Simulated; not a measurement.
# CdS monolayer under biaxial strain in the plane of the sheet, part 2 of 2

Aim: how do the optical modes of CdS monolayer shift and split under this strain?

DFT PBE, scalar-relativistic, plane waves, PAW; PAW set soft_1.

So far: The structure; Relaxation.

## 3. Tight relaxation

Phonons need small forces and stress, so the relaxation is finished with tight tolerances on 9×9×1 k points.

input.yaml

```yaml
crystal:
  lattice:
    - [4.2501498153, 0.0, 0.0]
    - [-2.1250749077, 3.6807377099, 0.0]
    - [0.0, 0.0, 23.8]
  atoms:
    - { symbol: Cd, position: [0.3333333333, 0.6666666667, 0.4201680672] }
    - { symbol: S, position: [0.6666666667, 0.3333333333, 0.4201680672] }
  periodic: [true, true, false]
kpoints:
  mp_grid: { grid: [9, 9, 1] }
hamiltonian:
  xc: pbe
  pseudopotentials: { kind: paw, paw: { folder: soft_1 } }
scf:
  occupations: { method: fixed }
output:
  forces: true
  stress: true
  eigenvalues: true
  write_density: true
  write_potential: true
  elf: true
  volumetric_format: npy
relax:
  adjacent_minimum: "off"
  f_tol: 0.001
  max_steps: 60
  cell: { stress_2d_tol: 0.002 }
```

The run is started by

```
$ dft run input.yaml --threads 4 --pin off --max-ram 16384MiB --backend cpu --events-out ev --progress --plain --runs-dir out
```

Numbers of over 12 decimals in the logs are rounded to 6 here.

The program printed:

```text
[...]
Crystal: 2 atoms, lattice volume = 372.320 Å³
Basis set: ecut = 420 eV, 7249 PW (Γ), exchange–correlation on 60×60×320 points (8 copies of the dense FFT grid, shifted against one another)
Bands: 17, of which v1, the nominal top of the filled ones, is band 13 counted from 1 (12 counted from 0)
Symmetry: 12 space group operations
[...]
k-points: 12 of 81 (time reversal used)
[...]
° read free of the cell's end (the report's vacuum.weakly_bound_levels)
--- Relaxed structure (1 steps of the walk, 1 accepted, 1 SCFs on fresh bases) ---
[...]
cell:  # Å, volume = 372.3197 Å³
    - [4.250150, 2.886749366579858e-11, 0.0]
    - [-2.125075, 3.680738, 0.0]
    - [0.0, 0.0, 23.8]
  atoms:
    - { symbol: Cd, position: [0.333333, 0.666667, 0.420168] }
    - { symbol: S, position: [0.666667, 0.333333, 0.420168] }
[key lines of the parts left out:]
SCF converged after 9 iterations
Free energy (F): -9157.403894 eV
Fermi energy:    -5.774875 eV
P = ½ c Tr σ = 0.0008 N/m
```

Elapsed: 6.4 s, on 4 threads of Arm Neoverse V1, shared host; peak memory 0.6 GiB.

Little changed from the start: no atom moved by 0.005 Å and no cell edge by 0.1 %.

Valence density in the ab plane at fractional z = 0.420, with atoms of Cd and S within 0.2 Å of it. It is the smooth field of the valence electrons, not physical close to the nuclei.

Ten steps, logarithmic in the rise over the least value, from '0' (0 e/Å³) to '9' (23 e/Å³), each cell a mean:
```
00001222210000
00013554210000
00146876310000
01479986310000
12589985211111
23689863222222
23677532233332
22343223333332
11221123322332
10001123213321
00001233333210
00001223332100
00001123321000
00001122211000
```
Columns run along a (4.3 Å), rows up along b (4.3 Å). Atoms in or near the plane, at fractional coordinates: Cd at (0.33, 0.67), S at (0.67, 0.33).

Electrostatic potential energy in the ab plane at fractional z = 0.420, with atoms of Cd and S within 0.2 Å of it. With pseudopotentials it is smooth inside the atoms' cores, unlike the true potential.

Values in eV, 14 rows by 14 columns, each cell a mean:
```
 -1  -1  -2  -4  -7 -12 -16 -15 -11  -6  -3  -2  -1  -1
 -1  -2  -4  -9 -18 -25 -27 -25 -17  -7  -4  -2  -1  -1
 -2  -4 -10 -22 -30 -34 -34 -29 -20  -8  -3  -2  -1  -1
 -3  -8 -21 -31 -37 -40 -36 -29 -18  -6  -3  -2  -2  -2
 -6 -14 -28 -36 -42 -41 -35 -25 -13  -5  -4  -4  -4  -4
 -9 -19 -30 -36 -38 -35 -29 -17  -8  -8 -12 -14 -11  -7
-10 -20 -29 -32 -32 -28 -19  -9 -12 -24 -34 -34 -20 -10
 -8 -15 -22 -24 -21 -14  -8 -14 -33 -45 -46 -46 -28 -11
 -6  -8 -12 -11  -9  -6  -9 -30 -44 -38 -40 -46 -24  -8
 -4  -4  -4  -4  -4  -6 -15 -42 -43 -36 -43 -37 -13  -5
 -2  -2  -2  -2  -3  -7 -19 -43 -46 -45 -38 -18  -6  -2
 -1  -1  -1  -1  -2  -7 -16 -33 -37 -30 -16  -6  -2  -1
 -1  -1  -1  -1  -2  -5  -9 -14 -14  -9  -5  -2  -1  -1
 -1  -1  -1  -2  -3  -5  -7  -8  -7  -5  -3  -2  -1  -1
```
Columns run along a (4.3 Å; values clipped at the 3rd and 97th percentile), rows up along b (4.3 Å). Atoms in or near the plane, at fractional coordinates: Cd at (0.33, 0.67), S at (0.67, 0.33).

ELF in the ab plane at fractional z = 0.420, with atoms of Cd and S within 0.2 Å of it. It is the smooth field of the valence electrons, not physical close to the nuclei.

Ten even steps from '_' (0.01) to '@' (0.93), each cell a mean:
```
______......::::......______
____..::::----::::....______
....::--==++++--::..........
::..::==##@@##--::..::------
::::--**@@@@**--::--++****++
::::==**%%**--::==##%%%%%%##
::::--====--::==##%%####%%##
::::::--::::==%%%%==::**%%##
::..::::::--##%%==____++%%##
::......--**%%**..__::##%%**
........==##%%**----**%%**==
______::++##%%%%%%%%%%##==::
______::==**%%%%%%##**==..__
______..--==========--..____
```
Columns run along a (4.3 Å), rows up along b (4.3 Å). Atoms in or near the plane, at fractional coordinates: Cd at (0.33, 0.67), S at (0.67, 0.33).

The forces vanish by symmetry, within the tolerances set.

## 4. Modes at rest

Phonons follow from the second derivative of the energy, found here by linear response.

The modes at rest are the reference of the series.

input.yaml, the sections that differ from step 3:

```yaml
output:
  eigenvalues: true
phonons:
  method: dfpt
# crystal, kpoints, hamiltonian, scf: as in step 3
# relax: removed
```

The program printed:

```text
Warning: crystal.symmetry: narrowed to the stabiliser of the run's FFT grids — unitary ops 12 → 6. A phonons.method: dfpt run fills in the rows of the dynamical matrix that it does not solve by its symmetry operations, which is exact only for operations that map its FFT grids onto themselves: filled in by any other, the frequencies could depend on the order in which like atoms are typed, or, by more than the grids' own error, on where the crystal sits among the grids' points. Excluded: 6 operations. The run can therefore solve more perturbations, solve them on more k-points, or both, and cost more. [rest of the remark cut]
[...]
Crystal: 2 atoms, lattice volume = 372.320 Å³
Basis set: ecut = 420 eV, 7249 PW (Γ), exchange–correlation on 60×60×320 points (8 copies of the dense FFT grid, shifted against one another)
Bands: 17, of which v1, the nominal top of the filled ones, is band 13 counted from 1 (12 counted from 0)
Symmetry: 12 space group operations
k-points: 25 of 81 (irreducible under 2 space group operations, time reversal used)
[...]
SCF iter   1: F=—  HF=-9158.192229 eV  |F-HF|=—  |Δ(HF+E_count)|=         —  Δρ=1.69e-2  dr2=2.45e0  ethr=3.10e-3  ⟨swp⟩=7.4  Hψ=2458  notcnv=0  defer=46
[...]
SCF iter   9: F=-9157.403894 eV  HF=-9157.403894 eV  |F-HF|=9.09e-12  |Δ(HF+E_count)|=  7.55e-10  Δρ=7.37e-8  dr2=1.52e-11  ethr=1.00e-12  ⟨swp⟩=23.0  Hψ=4497  notcnv=0
SCF 1 converged in 9 iterations: F = -9157.403894 eV  dr2 = 1.52e-11
[...]
DFPT response loops at Γ: preconditioner auto → none (the input reference at scf.mixing.eps_inf says where Resta's filter doesn't serve); β = 0.50; Broyden in place of MSR1
SCF converged after 9 iterations
Free energy (F): -9157.403894 eV
[...]
Internal energy: -9157.403894 eV  (E = F + TS)
E sigma→0 (E₀):  -9157.403894 eV
Fermi energy:    -5.774873 eV
[...]
--- Band table (eV; the first three rows and the last of 25) ---
  k-point 0: bands = [... 9 lower, -12.6910, -6.9604, -5.7749, -5.7749, -4.1426, -0.6294 (-0.6311°), -0.3987, 0.5288]
  k-point 1: bands = [... 9 lower, -12.6787, -6.8649, -6.5040, -5.9549, -3.4803, -0.6002 (-0.6011°), -0.2568, 0.6061]
  k-point 2: bands = [... 9 lower, -12.6444, -7.6470, -6.6079, -6.3720, -2.5938, -0.6200 (-0.6201°), 0.0567, 0.8421]
  k-point 24: bands = [... 9 lower, -12.5205, -8.8246, -7.4648, -6.1276, -1.1920, -0.8962, 0.6688, 1.4962]
  ° read free of the cell's end (the report's vacuum.weakly_bound_levels)
--- Phonons (Γ-DFPT): 4 representative perturbations + reference, on 25 of 81 k-points (Σ response iterations 19) ---
  ASR residual: 1.127e-4 → 0.000e0 eV/Å²; symmetrization residual: 1.094e-5 eV/Å²
  The last average, over the group as it would stand without the narrowing to the FFT grids, took up to 8.882e-16 eV/Å² of the zone centre's force constants
  ASR residual per site (eV/Å²): 1.13e-4 1.65e-5
  Γ frequencies (cm⁻¹): 0.00 0.00 0.00 58.64 288.72 288.72
  non-analytic LO–TO correction: not included (Born effective charges unavailable; polar crystals: no LO–TO splitting at Γ)
```

The job ended after 24 s (4 threads; peak memory 1 GiB).

This step gave:

```
sum-rule residual before enforcement                    : 1.13e-4 eV/Å²
point group                                             : -6m2
highest optical mode at the zone centre (no LO-TO term) : 288.7 cm⁻¹
lowest optical zone-centre mode                         : 58.64 cm⁻¹
```

Without the LO-TO term. Patterns of degenerate modes are one choice out of their space. The modes at Γ (shares of kinetic energy by element, %):

```csv
mode,frequency (cm⁻¹),symmetry,Cd %,S %
1,0.0,acoustic,78,22
2,0.0,acoustic,78,22
3,0.0,acoustic,78,22
4,58.6,A2'',22,78
5,288.7,E',22,78
6,288.7,E',22,78
```

Displacements in mode 4 (58.6 cm⁻¹), the largest set to 1:
```
Cd1  0.00  0.00 -0.29
S2   0.00  0.00  1.00
```

Displacements in mode 5 (288.7 cm⁻¹), the largest set to 1:
```
Cd1  0.00 -0.29  0.00
S2   0.00  1.00  0.00
```

Before it was imposed, the acoustic sum rule was missed by 1.1e-4 eV/Å². Small misses are needed for a sound result but don't prove that mesh and cutoff are converged. The lowest optical mode is real, 58.6 cm⁻¹.

## 5. Ground state of a member: biaxial strain of +5 % in the plane of the sheet

The cell takes a biaxial strain of +5 % in the plane of the sheet. The cell is held, and symmetry fixes the atoms.

input.yaml, the sections that differ from step 4:

```yaml
crystal:
  lattice:
    - [4.462657306, 0.0, 0.0]
    - [-2.231328653, 3.8647745954, 0.0]
    - [0.0, 0.0, 23.8]
  atoms:
    - { symbol: Cd, position: [0.3333333333, 0.6666666667, 0.4201680672] }
    - { symbol: S, position: [0.6666666667, 0.3333333333, 0.4201680672] }
  periodic: [true, true, false]
output:
  forces: true
  stress: true
  eigenvalues: true
# kpoints, hamiltonian, scf: as in step 4
# phonons: removed
```

The program printed:

```text
[...]
Crystal: 2 atoms, lattice volume = 410.483 Å³
Basis set: ecut = 420 eV, 8089 PW (Γ), exchange–correlation on 60×60×320 points (8 copies of the dense FFT grid, shifted against one another)
Bands: 17, of which v1, the nominal top of the filled ones, is band 13 counted from 1 (12 counted from 0)
Symmetry: 12 space group operations
[...]
k-points: 12 of 81 (time reversal used)
[...]
SCF iter   1: F=—  HF=-9158.111483 eV  |F-HF|=—  |Δ(HF+E_count)|=         —  Δρ=1.64e-2  dr2=2.77e0  ethr=3.10e-3  ⟨swp⟩=6.8  Hψ=1114  notcnv=0  defer=23
[...]
SCF iter   8: F=-9157.253200 eV  HF=-9157.253200 eV  |F-HF|=1.70e-9  |Δ(HF+E_count)|=   1.21e-7  Δρ=6.58e-7  dr2=1.04e-9  ethr=3.85e-10  ⟨swp⟩=18.7  Hψ=1765  notcnv=0
SCF 1 converged in 8 iterations: F = -9157.253200 eV  dr2 = 1.04e-9
[...]
SCF converged after 8 iterations
Free energy (F): -9157.253200 eV
[...]
Internal energy: -9157.253200 eV  (E = F + TS)
E sigma→0 (E₀):  -9157.253200 eV
Fermi energy:    -5.841215 eV
[...]
--- 2D stress c σ (N/m, compression-positive) ---
       -2.692127       0.000000       0.000000
        0.000000      -2.692127       0.000000
        0.000000       0.000000       0.000000
  P = ½ c Tr σ = -2.6921 N/m
--- Band table (eV; the first three rows and the last of 12) ---
  k-point 0: bands = [... 9 lower, -12.8621, -6.6642, -6.0305, -6.0305, -4.7550, -0.7531 (-0.7540°), -0.4074, 0.4577]
  k-point 1: bands = [... 9 lower, -12.8486, -6.7040, -6.5906, -6.1621, -4.1001, -0.7483 (-0.7488°), -0.2937, 0.5282]
  k-point 2: bands = [... 9 lower, -12.8106, -7.6859, -6.4709, -6.3935, -3.2264, -0.8058 (-0.8058°), -0.0765, 0.5202]
  k-point 11: bands = [... 9 lower, -12.5866, -8.9536, -7.8557, -5.8412, -1.2276, -1.1267, 1.4333, 1.5704]
  ° read free of the cell's end (the report's vacuum.weakly_bound_levels)
```

Wall time 2.5 s (4 threads); peak memory 0.57 GiB; 8.9 s of CPU time.

This step gave:

```yaml
gap_on_the_k_mesh: 1.086 eV
area_per_atom: 8.624 Å²
```

The forces vanish by symmetry.

## 6. Zone-centre modes of the member: biaxial strain of +5 % in the plane of the sheet

The zone-centre modes follow for biaxial strain of +5 % in the plane of the sheet.

input.yaml, as its differences from that of step 5:

```diff
@@ -17,4 +17,4 @@
 output:
-  forces: true
-  stress: true
   eigenvalues: true
+phonons:
+  method: dfpt
```

The program printed:

```text
[...]
Crystal: 2 atoms, lattice volume = 410.483 Å³
Basis set: ecut = 420 eV, 8089 PW (Γ), exchange–correlation on 60×60×320 points (8 copies of the dense FFT grid, shifted against one another)
Bands: 17, of which v1, the nominal top of the filled ones, is band 13 counted from 1 (12 counted from 0)
Symmetry: 12 space group operations
k-points: 25 of 81 (irreducible under 2 space group operations, time reversal used)
[...]
SCF iter   1: F=—  HF=-9158.111053 eV  |F-HF|=—  |Δ(HF+E_count)|=         —  Δρ=1.64e-2  dr2=2.76e0  ethr=3.10e-3  ⟨swp⟩=6.6  Hψ=2306  notcnv=0  defer=47
[...]
SCF iter   9: F=-9157.253200 eV  HF=-9157.253200 eV  |F-HF|=3.18e-10  |Δ(HF+E_count)|=  4.89e-10  Δρ=2.28e-7  dr2=8.88e-11  ethr=1.00e-12  ⟨swp⟩=21.0  Hψ=5306  notcnv=0
SCF 1 converged in 9 iterations: F = -9157.253200 eV  dr2 = 8.88e-11
[...]
SCF converged after 9 iterations
Free energy (F): -9157.253200 eV
[...]
Internal energy: -9157.253200 eV  (E = F + TS)
E sigma→0 (E₀):  -9157.253200 eV
Fermi energy:    -5.841201 eV
[...]
--- Band table (eV; the first three rows and the last of 25) ---
  k-point 0: bands = [... 9 lower, -12.8621, -6.6642, -6.0305, -6.0305, -4.7550, -0.7531 (-0.7540°), -0.4074, 0.4575]
  k-point 1: bands = [... 9 lower, -12.8486, -6.7040, -6.5906, -6.1621, -4.1001, -0.7483 (-0.7487°), -0.2937, 0.5279]
  k-point 2: bands = [... 9 lower, -12.8106, -7.6859, -6.4709, -6.3935, -3.2263, -0.8058 (-0.8058°), -0.0765, 0.5202]
  k-point 24: bands = [... 9 lower, -12.6980, -8.6598, -7.3021, -6.0307, -1.9443, -1.0410, 0.2986, 1.2512]
  ° read free of the cell's end (the report's vacuum.weakly_bound_levels)
[...]
ASR residual: 4.337e-4 → 0.000e0 eV/Å²; symmetrization residual: 1.066e-5 eV/Å²
[...]
ASR residual per site (eV/Å²): 2.12e-4 4.34e-4
  Γ frequencies (cm⁻¹): 0.00 0.00 0.00 93.96 209.13 209.13
[...]
```

Run time: 26 s. Hardware: 4 threads; peak memory 1 GiB.

Numbers from this step:

- sum-rule residual before enforcement: 4.34e-4 eV/Å²
- highest optical mode at the zone centre (no LO-TO term): 209.1 cm⁻¹
- lowest optical zone-centre mode: 93.96 cm⁻¹

Without the LO-TO term. Patterns of degenerate modes are one choice out of their space. The modes at Γ (shares of kinetic energy by element, %):

```csv
mode,frequency (cm⁻¹),symmetry,Cd %,S %
1,0.0,acoustic,78,22
2,0.0,acoustic,78,22
3,0.0,acoustic,78,22
4,94.0,A2'',22,78
5,209.1,E',22,78
6,209.1,E',22,78
```

Displacements in mode 4 (94.0 cm⁻¹), the largest set to 1:
```
Cd1  0.00  0.00 -0.29
S2   0.00  0.00  1.00
```

Displacements in mode 5 (209.1 cm⁻¹), the largest set to 1:
```
Cd1  0.00 -0.29  0.00
S2   0.00  1.00  0.00
```

The lowest optical mode is real, 94.0 cm⁻¹, and the highest lies at 209.1 cm⁻¹.

For the highest optical mode at the zone centre (no LO-TO term), step 4 gave 289 cm⁻¹; this run, with strain 5 %, gives 209 cm⁻¹ (-28 %).

## 7. Ground state of a member: biaxial strain of -3 % in the plane of the sheet

The cell takes a biaxial strain of -3 % in the plane of the sheet. The cell is held, and symmetry fixes the atoms.

input.yaml, the sections that differ from step 6:

```yaml
crystal:
  lattice:
    - [4.1226453208, 0.0, 0.0]
    - [-2.0613226604, 3.5703155786, 0.0]
    - [0.0, 0.0, 23.8]
  atoms:
    - { symbol: Cd, position: [0.3333333333, 0.6666666667, 0.4201680672] }
    - { symbol: S, position: [0.6666666667, 0.3333333333, 0.4201680672] }
  periodic: [true, true, false]
output:
  forces: true
  stress: true
  eigenvalues: true
# kpoints, hamiltonian, scf: as in step 6
# phonons: removed
```

The program printed:

```text
[...]
Crystal: 2 atoms, lattice volume = 350.316 Å³
Basis set: ecut = 420 eV, 6787 PW (Γ), exchange–correlation on 60×60×320 points (8 copies of the dense FFT grid, shifted against one another)
Bands: 17, of which v1, the nominal top of the filled ones, is band 13 counted from 1 (12 counted from 0)
Symmetry: 12 space group operations
[...]
k-points: 12 of 81 (time reversal used)
[...]
k-point 1: bands = [... 9 lower, -12.5941, -7.0519, -6.3225, -5.7661, -3.0618, -0.5218 (-0.5232°), -0.2227, 0.6565]
  k-point 2: bands = [... 9 lower, -12.5620, -7.5788, -6.7496, -6.2660, -2.1860, -0.5058 (-0.5059°), 0.1346, 0.9026]
  k-point 11: bands = [... 9 lower, -12.2105, -9.3361, -8.4167, -5.8701, -0.9404, 0.1163, 1.6603, 2.3330]
  ° read free of the cell's end (the report's vacuum.weakly_bound_levels)
[key lines of the parts left out:]
SCF converged after 8 iterations
Free energy (F): -9157.331995 eV
Fermi energy:    -5.548105 eV
P = ½ c Tr σ = 2.6678 N/m
```

Run time: 2 s. Hardware: 4 threads; peak memory 0.54 GiB.

This step gave:

- gap on the k-mesh: 1.823 eV
- area per atom: 7.36 Å²

The forces vanish by symmetry.

## 8. Modes of this member: biaxial strain of -3 % in the plane of the sheet

The zone-centre modes follow for biaxial strain of -3 % in the plane of the sheet.

input.yaml, as its differences from that of step 7:

```diff
@@ -17,4 +17,4 @@
 output:
-  forces: true
-  stress: true
   eigenvalues: true
+phonons:
+  method: dfpt
```

The program printed:

```text
[...]
Crystal: 2 atoms, lattice volume = 350.316 Å³
Basis set: ecut = 420 eV, 6787 PW (Γ), exchange–correlation on 60×60×320 points (8 copies of the dense FFT grid, shifted against one another)
Bands: 17, of which v1, the nominal top of the filled ones, is band 13 counted from 1 (12 counted from 0)
Symmetry: 12 space group operations
[...]
k-point 24: bands = [... 9 lower, -12.4333, -8.9005, -7.5544, -6.1797, -0.8036, -0.7105, 0.9067, 1.6969]
  ° read free of the cell's end (the report's vacuum.weakly_bound_levels)
[...]
ASR residual: 9.738e-5 → 0.000e0 eV/Å²; symmetrization residual: 9.885e-6 eV/Å²
[...]
ASR residual per site (eV/Å²): 2.80e-5 9.74e-5
  Γ frequencies (cm⁻¹): -51.28 0.00 0.00 0.00 342.08 342.08
[...]
[key lines of the parts left out:]
SCF converged after 9 iterations
Free energy (F): -9157.331995 eV
Fermi energy:    -5.548054 eV
```

Elapsed: 22 s, on 4 threads; peak memory 0.96 GiB.

This step gave:

| Property | Result |
| --- | --- |
| sum-rule residual before enforcement | 9.74e-5 eV/Å² |
| highest optical mode at the zone centre (no LO-TO term) | 342.1 cm⁻¹ |
| lowest optical zone-centre mode | -51.28 cm⁻¹ |

Without the LO-TO term. Patterns of degenerate modes are one choice out of their space. Modes at Γ, with each element's share of the kinetic energy (negative means imaginary):

```csv
mode,frequency (cm⁻¹),symmetry,Cd %,S %
1,-51.3,A2'',22,78
2,0.0,acoustic,78,22
3,0.0,acoustic,78,22
4,0.0,acoustic,78,22
5,342.1,E',22,78
6,342.1,E',22,78
```

Displacements in mode 1 (-51.3 cm⁻¹), the largest set to 1:
```
Cd1  0.00  0.00 -0.29
S2   0.00  0.00  1.00
```

Displacements in mode 6 (342.1 cm⁻¹), the largest set to 1:
```
Cd1  0.00 -0.29  0.00
S2   0.00  1.00  0.00
```

The lowest optical mode is imaginary, 51.3i cm⁻¹, so the energy falls along it, and the highest lies at 342.1 cm⁻¹.

For the highest optical mode at the zone centre (no LO-TO term), step 4 gave 289 cm⁻¹; this run, with strain -3 %, gives 342 cm⁻¹ (+18 %).

## 9. All members side by side

The members are set side by side, also those not shown above.

Energies are extrapolated to zero smearing, and E0 is that at rest; imaginary frequencies occur in the series; the cell is clamped and the atoms are relaxed. State of the crystal along the series:

```csv
strain (%),E - E0 (meV/atom),gap on mesh (eV)
-3,35.95,1.823
-2,15.41,1.762
-1,3.721,1.699
0,0,1.632
1,3.45,1.564
2,13.35,1.462
3,29.03,1.334
4,49.88,1.208
5,75.35,1.086
```

Optical modes are counted from below at rest and tracked from member to member by their patterns, and modes that stay within 0.3 cm⁻¹ of each other stand once; labels, where given, are those at rest; imaginary frequencies occur in the series; the cell is clamped and the atoms are relaxed. Optical modes along the series:

```csv
strain (%),optical mode 1 A2'' (cm⁻¹),optical mode 2 E' (cm⁻¹)
-3,-51.28,342.1
-2,-17.63,323.7
-1,41.25,305.9
0,58.64,288.7
1,70.19,272
2,78.67,255.7
3,85.13,239.8
4,90.12,224.3
5,93.96,209.1
```

Value and slope at zero strain of a cubic (a lower polynomial where under five rows exist) through the rows within 2 % of rest. Slopes at rest:

```csv
mode,frequency (cm⁻¹),shift per percent of strain (cm⁻¹)
optical mode 2 E',288.7,-16.98
```

## 10. Outcome

```json
{
 "members": "9",
 "highest optical mode at the zone centre (no LO-TO term), at rest": "288.7 cm⁻¹",
 "optical mode 2 E', shift per percent": "-16.98 cm⁻¹"
}
```

**Reading.** The fastest shift in the table of slopes is -17.0 cm⁻¹ for each percent (optical mode 2 E'). A mode is imaginary at strain (%) -3 and -2, where this structure is not a minimum. These are harmonic frequencies at zero temperature: anharmonic shifts, linewidths and thermal expansion are left out. The starting cell was built on a prototype and not taken from a measurement. Only the zone centre was solved, so an instability at another wavevector cannot show here. In a sheet the LO-TO splitting vanishes at the zone centre, so no such term is missing here.

[Logs are printed without paths, hosts, clocks, repeated set-up lines and the standing remarks that a program may print on its own settings, such as how far it seeks lower states.]

[Hosts, paths, dates, database ids (printed as entryN), source tags and the programs' standing remarks are cut or masked in the printed files.]
